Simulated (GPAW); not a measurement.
# Screening of a field by Hf2CS2 MXene monolayer

Wanted: the out-of-plane polarisability of Hf2CS2 MXene monolayer.

Program: GPAW 26.7.0. Level of theory: GPAW, PAW setups; layer in a repeated cell with vacuum, relaxation of atoms and in-plane cell, in the first sound run; inputs show where later runs differ. Results are calculated unless marked as measured.

Report form: the programs' logs are mostly left out.

## Step 1: The starting structure

The cell holds 5 atoms: 2 S, 2 Hf and 1 C. Cell: a = 3.289 Å, b = 3.289 Å, c = 22.220 Å, α = 90.0°, β = 90.0°, γ = 120.0°. Vacuum lies along c.

## Step 2: Relaxation

Forces are removed first; all later runs use this geometry.

Contents of run.py:

```python
import json
import numpy as np
from ase import Atoms
from ase.filters import FrechetCellFilter
from ase.optimize import BFGS
from gpaw import GPAW, PW

slab = Atoms(
    ['S', 'Hf', 'C', 'Hf', 'S'],
    positions=[
        [-0.00000, 1.89891, 8.00000],
        [1.64450, 0.94945, 9.81240],
        [0.00000, 0.00000, 11.11015],
        [-0.00000, 1.89891, 12.40790],
        [1.64450, 0.94945, 14.22030]],
    cell=[[3.289, 0.0, 0.0], [-1.6445, 2.84836, 0.0], [0.0, 0.0, 22.2203]],
    pbc=[True, True, True])

slab.calc = GPAW(mode=PW(600), xc='PBE', kpts={'size': (12, 12, 1), 'gamma': True},
                 occupations={'name': 'fermi-dirac', 'width': 0.05}, nbands='160%',
                 convergence={'density': 1e-05}, maxiter=200,
                 symmetry={'tolerance': 1e-3}, txt='slab.txt')
result = {}
# The in-plane cell is free; stress needs a cell that repeats along all three vectors
path = []
opt = BFGS(FrechetCellFilter(slab, mask=[1, 1, 0, 0, 0, 1]), maxstep=0.2)
opt.attach(lambda: path.append((slab.get_potential_energy(), slab.positions.tolist(), slab.get_forces().tolist())))
result['relaxed'] = bool(opt.run(fmax=0.02, steps=45))
result['path'] = path
result['cell'] = slab.cell.tolist()
print('in-plane lattice', slab.cell.cellpar().round(4)[[0, 1, 5]])
energy = slab.get_potential_energy()
fermi = slab.calc.get_fermi_level()
v = slab.calc.get_electrostatic_potential().mean((0, 1)) - fermi
n = slab.calc.get_pseudo_density().mean((0, 1))
L = slab.cell[2, 2]
z = np.arange(len(v)) * L / len(v)
low, high = slab.positions[:, 2].min(), slab.positions[:, 2].max()
below, above = np.interp([low - 5.8, high + 5.8], z, v)
slopes = [np.interp(x, z, np.gradient(v, z)) for x in (low - 5.8, high + 5.8)]
eps = np.array([[slab.calc.get_eigenvalues(k, s) for k in range(len(slab.calc.get_ibz_k_points()))]
                for s in range(slab.calc.get_number_of_spins())]) - fermi
top, bottom = eps[eps < 0].max(), eps[eps > 0].min()
dipole = slab.get_dipole_moment()[2]
print(f'energy {energy:.4f} eV, Fermi level {fermi:.4f} eV, dipole {dipole:.5f} e A')
print(f'potential 5.8 A off the faces, from the Fermi level: lower {below:.4f} eV, upper {above:.4f} eV')
print(f'slope of the potential there: lower {slopes[0]:.5f}, upper {slopes[1]:.5f} eV/A')
print(f'nearest levels on the mesh: {top:.4f} and {bottom:.4f} eV')
print('magnetic moment', round(slab.get_magnetic_moment(), 3))
result.update(energy=energy, fermi=fermi, dipole=dipole, below=below, above=above, slopes=slopes, edges=[top, bottom],
              z=z.tolist(), v=v.tolist(), n=n.tolist(), positions=slab.positions.tolist(),
              forces=slab.get_forces(apply_constraint=False).tolist(), moments=slab.get_magnetic_moments().tolist())
json.dump(result, open('result.json', 'w'))
```

Command:

```bash
> OMP_NUM_THREADS=1 OPENBLAS_NUM_THREADS=1 python run.py
```

Elapsed: 18 min, on 1 thread of Arm Neoverse V1, shared host; peak memory 0.59 GiB.

This step gave:

```
dipole along the normal                    : -1.77e-4 e·Å
levels nearest the Fermi level on the mesh : -0.06371, 0.1283 eV from the Fermi level
```

The electrostatic potential energy of an electron (without an applied field's), less the Fermi level, planar mean oscillates, so the rows of the table below give means over windows of 1.76 Å about each position, cut where the curve ends. Its maxima inside the range that stand out by 2 % of the span (Å: eV): 8.9: -5.11, 10.7: -5.19, 11.6: -5.19, 13.3: -5.11. Its minima: 8.3: -14.8, 9.8: -19.0, 11.1: -8.98, 12.4: -19.0, 13.9: -14.8.

Table of electrostatic potential energy of an electron (without an applied field's), less the Fermi level, planar mean by z; means over each step:

z (Å), electrostatic potential energy of an electron (without an applied field's), less the Fermi level, planar mean (eV) and a bar from the least value:
```
     0.88        6.2 ##############################
     2.64        6.2 ##############################
     4.40        6.2 ##############################
     6.16        6.0 ##############################
     7.92       -4.9 ###########
     9.68      -11.8 
    11.44       -8.5 #####
    13.20      -11.5 
    14.96        1.3 ######################
    16.72        6.2 ##############################
    18.48        6.2 ##############################
    20.24        6.2 ##############################
    22.00        6.2 ##############################
```

Table of pseudo valence density, planar mean by z:

z (Å), pseudo valence density, planar mean (e/Å³) and a bar:
```
        5      0.000 
        6      0.002 
        7      0.051 ##
        8      0.363 #############
        9      0.419 ##############
       10      0.867 ##############################
       11      0.445 ###############
       12      0.613 #####################
       13      0.504 #################
       14      0.362 #############
       15      0.098 ###
       16      0.004 
       17      0.000 
       18      0.000
```

The relaxation lowered the energy of the cell by 0.666 eV (energies extrapolated to zero smearing; the optimiser's log prints free energies). The largest force left on a free atom is 0.0091 eV/Å.

## Step 3: Plane waves, PBE

The work function is the vacuum plateau of the electrostatic potential less the Fermi level; a dipole layer lets the two faces have plateaus of their own.

This step: GPAW, PAW setups; slab in vacuum (GPAW 26.7.0).

The cell differs from the one that the last finished run ended in (c 22.220 → 21.760 Å).

run.py, as its differences from that of step 2:

```diff
@@ -3,4 +3,2 @@
 from ase import Atoms
-from ase.filters import FrechetCellFilter
-from ase.optimize import BFGS
 from gpaw import GPAW, PW
@@ -10,23 +8,16 @@
     positions=[
-        [-0.00000, 1.89891, 8.00000],
-        [1.64450, 0.94945, 9.81240],
-        [0.00000, 0.00000, 11.11015],
-        [-0.00000, 1.89891, 12.40790],
-        [1.64450, 0.94945, 14.22030]],
-    cell=[[3.289, 0.0, 0.0], [-1.6445, 2.84836, 0.0], [0.0, 0.0, 22.2203]],
-    pbc=[True, True, True])
+        [0.00000, 1.98705, 8.00000],
+        [1.72084, 0.99352, 9.55482],
+        [-0.00000, -0.00000, 10.87979],
+        [0.00000, 1.98705, 12.20476],
+        [1.72084, 0.99352, 13.75958]],
+    cell=[[3.44167, -0.0, 0.0], [-1.72084, 2.98058, 0.0], [0.0, 0.0, 21.7596]],
+    pbc=[True, True, False])
 
-slab.calc = GPAW(mode=PW(600), xc='PBE', kpts={'size': (12, 12, 1), 'gamma': True},
+slab.calc = GPAW(mode=PW(500), xc='PBE', kpts={'size': (12, 12, 1), 'gamma': True},
                  occupations={'name': 'fermi-dirac', 'width': 0.05}, nbands='160%',
                  convergence={'density': 1e-05}, maxiter=200,
+                 poissonsolver={'dipolelayer': 'xy'},
                  symmetry={'tolerance': 1e-3}, txt='slab.txt')
 result = {}
-# The in-plane cell is free; stress needs a cell that repeats along all three vectors
-path = []
-opt = BFGS(FrechetCellFilter(slab, mask=[1, 1, 0, 0, 0, 1]), maxstep=0.2)
-opt.attach(lambda: path.append((slab.get_potential_energy(), slab.positions.tolist(), slab.get_forces().tolist())))
-result['relaxed'] = bool(opt.run(fmax=0.02, steps=45))
-result['path'] = path
-result['cell'] = slab.cell.tolist()
-print('in-plane lattice', slab.cell.cellpar().round(4)[[0, 1, 5]])
 energy = slab.get_potential_energy()
```

Wall time 1.7 min (1 thread); peak memory 0.28 GiB.

Numbers from this step:

```yaml
dipole_along_the_normal: -4.93e-4 e·Å
levels_nearest_the_fermi_level_on_the_mesh: -0.06368, 0.1282 eV from the Fermi level
upper_work_function: 6.213 eV
lower_work_function: 6.208 eV
```

The electrostatic potential energy of an electron (without an applied field's), less the Fermi level, planar mean by z:

z (Å), electrostatic potential energy of an electron (without an applied field's), less the Fermi level, planar mean (eV) and a bar from the least value:
```
      0.0        6.2 ##############################
      0.5        6.2 ##############################
      1.0        6.2 ##############################
      1.5        6.2 ##############################
      2.0        6.2 ##############################
      2.5        6.2 ##############################
      3.0        6.2 ##############################
      3.5        6.2 ##############################
      4.0        6.2 ##############################
      4.5        6.2 ##############################
      5.0        6.2 ##############################
      5.5        6.2 ##############################
      6.0        6.1 ##############################
      6.5        5.8 ##############################
      7.0        4.4 ############################
      7.5       -2.2 ####################
      8.0      -14.8 #####
      8.5       -6.2 ###############
      9.0       -8.9 ############
      9.5      -18.8 
     10.0      -11.3 #########
     10.5       -5.4 ################
     11.0       -8.2 #############
     11.5       -6.3 ###############
     12.0      -16.8 ##
     12.5      -15.0 #####
     13.0       -5.5 ################
     13.5      -10.9 #########
     14.0       -9.8 ###########
     14.5        2.1 #########################
     15.0        5.4 #############################
     15.5        6.0 ##############################
     16.0        6.2 ##############################
     16.5        6.2 ##############################
     17.0        6.2 ##############################
     17.5        6.2 ##############################
     18.0        6.2 ##############################
     18.5        6.2 ##############################
     19.0        6.2 ##############################
     19.5        6.2 ##############################
     20.0        6.2 ##############################
     20.5        6.2 ##############################
     21.0        6.2 ##############################
     21.5        6.2 ##############################
```

Pseudo valence density, planar mean against z:

z (Å), pseudo valence density, planar mean (e/Å³) and a bar:
```
      4.5       0.00 
      5.0       0.00 
      5.5       0.00 
      6.0       0.00 
      6.5       0.02 #
      7.0       0.10 ###
      7.5       0.31 #########
      8.0       0.36 ###########
      8.5       0.43 #############
      9.0       0.51 ################
      9.5       0.98 ##############################
     10.0       0.61 ###################
     10.5       0.43 #############
     11.0       0.44 ##############
     11.5       0.45 ##############
     12.0       0.88 ###########################
     12.5       0.77 #######################
     13.0       0.42 #############
     13.5       0.42 #############
     14.0       0.36 ###########
     14.5       0.20 ######
     15.0       0.05 ##
     15.5       0.01 
     16.0       0.00 
     16.5       0.00 
     17.0       0.00
```

The potential is flat to 2.2e-5 eV/Å where it is read, so the vacuum is wide enough.

## Step 4: In a field

A uniform field along the normal polarises the slab; the atoms stay fixed, so this is the electronic response alone.

run.py, as its differences from that of step 3:

```diff
@@ -4,2 +4,3 @@
 from gpaw import GPAW, PW
+from gpaw.external import ConstantElectricField
 
@@ -20,2 +21,3 @@
                  poissonsolver={'dipolelayer': 'xy'},
+                 external=ConstantElectricField(-0.2, [0, 0, 1]),
                  symmetry={'tolerance': 1e-3}, txt='slab.txt')
```

Wall time 6.6 min (1 thread); peak memory 0.6 GiB.

Numbers from this step:

| Quantity | Value |
| --- | --- |
| dipole along the normal | -0.08562 e·Å |
| levels nearest the Fermi level on the mesh | -0.06363, 0.1280 eV from the Fermi level |
| potential below the slab, the applied field's own ramp left out | 5.457 eV from the Fermi level |
| potential above the slab, the applied field's own ramp left out | 6.967 eV from the Fermi level |

The electrostatic potential energy of an electron (without an applied field's), less the Fermi level, planar mean oscillates, so the rows of the table below give means over windows of 1.72 Å about each position, cut where the curve ends. Its maxima inside the range that stand out by 2 % of the span (Å: eV): 8.7: -5.58, 10.4: -5.28, 11.3: -5.11, 13.1: -4.75, 20.9: 6.97. Its minima: 8.0: -15.4, 9.5: -19.2, 10.9: -8.98, 12.2: -18.7, 13.8: -14.3.

Electrostatic potential energy of an electron (without an applied field's), less the Fermi level, planar mean against z; means over each step:

z (Å), electrostatic potential energy of an electron (without an applied field's), less the Fermi level, planar mean (eV) and a bar from the least value:
```
     0.86        5.5 ############################
     2.58        5.5 ############################
     4.30        5.5 ############################
     6.02        5.2 ###########################
     7.74       -5.9 ##########
     9.46      -12.2 
    11.18       -8.2 ######
    12.90      -11.2 ##
    14.62        0.8 ####################
    16.34        6.9 ##############################
    18.06        7.0 ##############################
    19.78        7.0 ##############################
    21.50        6.9 ##############################
```

Force by atom:

| atom | x (eV/Å) | y (eV/Å) | z (eV/Å) | size |
| --- | --- | --- | --- | --- |
| S1 | 0.0000 | 0.0000 | 0.0175 | 0.0175 |
| Hf2 | 0.0000 | 0.0000 | -0.0392 | 0.0392 |
| C3 | 0.0000 | 0.0000 | 0.0446 | 0.0447 |
| Hf4 | 0.0000 | 0.0000 | -0.0567 | 0.0567 |
| S5 | 0.0000 | 0.0000 | 0.0339 | 0.0339 |

The dipole is now -0.0856 e Å, against -4.9e-4 in the run without a field.

## Step 5: In a field

run.py, as its differences from that of step 4:

```diff
@@ -21,3 +21,3 @@
                  poissonsolver={'dipolelayer': 'xy'},
-                 external=ConstantElectricField(-0.2, [0, 0, 1]),
+                 external=ConstantElectricField(-0.1, [0, 0, 1]),
                  symmetry={'tolerance': 1e-3}, txt='slab.txt')
```

It took 6.6 min on 1 thread; peak memory 0.6 GiB.

Numbers from this step:

```yaml
dipole_along_the_normal: -0.04280 e·Å
levels_nearest_the_fermi_level_on_the_mesh: -0.06366, 0.1281 eV from the Fermi level
potential_below_the_slab_the_applied_field_s_own_ramp_left_out: 5.833 eV from the Fermi level
potential_above_the_slab_the_applied_field_s_own_ramp_left_out: 6.588 eV from the Fermi level
```

The electrostatic potential energy of an electron (without an applied field's), less the Fermi level, planar mean by z:

| z (Å) | electrostatic potential energy of an electron (without an applied field's), less the Fermi level, planar mean (eV) |
| --- | --- |
| 0.0 | 6.21 |
| 0.5 | 5.83 |
| 1.0 | 5.83 |
| 1.5 | 5.83 |
| 2.0 | 5.83 |
| 2.5 | 5.83 |
| 3.0 | 5.83 |
| 3.5 | 5.83 |
| 4.0 | 5.83 |
| 4.5 | 5.83 |
| 5.0 | 5.83 |
| 5.5 | 5.82 |
| 6.0 | 5.76 |
| 6.5 | 5.48 |
| 7.0 | 4.03 |
| 7.5 | -2.55 |
| 8.0 | -15.1 |
| 8.5 | -6.40 |
| 9.0 | -9.07 |
| 9.5 | -18.9 |
| 10.0 | -11.4 |
| 10.5 | -5.43 |
| 11.0 | -8.15 |
| 11.5 | -6.26 |
| 12.0 | -16.7 |
| 12.5 | -14.9 |
| 13.0 | -5.29 |
| 13.5 | -10.7 |
| 14.0 | -9.53 |
| 14.5 | 2.43 |
| 15.0 | 5.73 |
| 15.5 | 6.42 |
| 16.0 | 6.55 |
| 16.5 | 6.58 |
| 17.0 | 6.59 |
| 17.5 | 6.59 |
| 18.0 | 6.59 |
| 18.5 | 6.59 |
| 19.0 | 6.59 |
| 19.5 | 6.59 |
| 20.0 | 6.59 |
| 20.5 | 6.59 |
| 21.0 | 6.59 |
| 21.5 | 6.48 |

The dipole is now -0.0428 e Å, against -4.9e-4 in the run without a field.

## Step 6: In a field

run.py, as its differences from that of step 5:

```diff
@@ -21,3 +21,3 @@
                  poissonsolver={'dipolelayer': 'xy'},
-                 external=ConstantElectricField(-0.1, [0, 0, 1]),
+                 external=ConstantElectricField(-0.05, [0, 0, 1]),
                  symmetry={'tolerance': 1e-3}, txt='slab.txt')
```

The job ended after 6.6 min (1 thread; peak memory 0.6 GiB).

The electrostatic potential energy of an electron (without an applied field's), less the Fermi level, planar mean oscillates, so the rows of the table below give means over windows of 1.72 Å about each position, cut where the curve ends. Its maxima inside the range that stand out by 2 % of the span (Å: eV): 8.7: -5.27, 10.4: -5.22, 11.3: -5.17, 13.1: -5.06. Its minima: 8.0: -15.0, 9.5: -19.0, 10.9: -8.98, 12.2: -18.9, 13.8: -14.7.

The electrostatic potential energy of an electron (without an applied field's), less the Fermi level, planar mean by z; means over each step:

| z (Å) | electrostatic potential energy of an electron (without an applied field's), less the Fermi level, planar mean (eV) |
| --- | --- |
| 0.86 | 6.04 |
| 2.58 | 6.02 |
| 4.30 | 6.02 |
| 6.02 | 5.80 |
| 7.74 | -5.49 |
| 9.46 | -12.0 |
| 11.18 | -8.21 |
| 12.90 | -11.5 |
| 14.62 | 0.323 |
| 16.34 | 6.37 |
| 18.06 | 6.40 |
| 19.78 | 6.40 |
| 21.50 | 6.38 |

## Step 7: In a field

run.py, as its differences from that of step 6:

```diff
@@ -21,3 +21,3 @@
                  poissonsolver={'dipolelayer': 'xy'},
-                 external=ConstantElectricField(-0.05, [0, 0, 1]),
+                 external=ConstantElectricField(0.05, [0, 0, 1]),
                  symmetry={'tolerance': 1e-3}, txt='slab.txt')
```

It took 6.5 min on 1 thread; peak memory 0.6 GiB.

## Step 8: In a field

run.py, as its differences from that of step 7:

```diff
@@ -21,3 +21,3 @@
                  poissonsolver={'dipolelayer': 'xy'},
-                 external=ConstantElectricField(0.05, [0, 0, 1]),
+                 external=ConstantElectricField(0.1, [0, 0, 1]),
                  symmetry={'tolerance': 1e-3}, txt='slab.txt')
```

It took 6.5 min on 1 thread; peak memory 0.6 GiB.

The dipole is now 0.0428 e Å, against -4.9e-4 in the run without a field.

[end of part 1 of 2]

[Logs are printed without paths, hosts, clocks, repeated set-up lines and the standing remarks that a program may print on its own settings, such as how far it seeks lower states.]

[Hosts, paths, dates, database ids (printed as entryN), source tags and the programs' standing remarks are cut or masked in the printed files.]
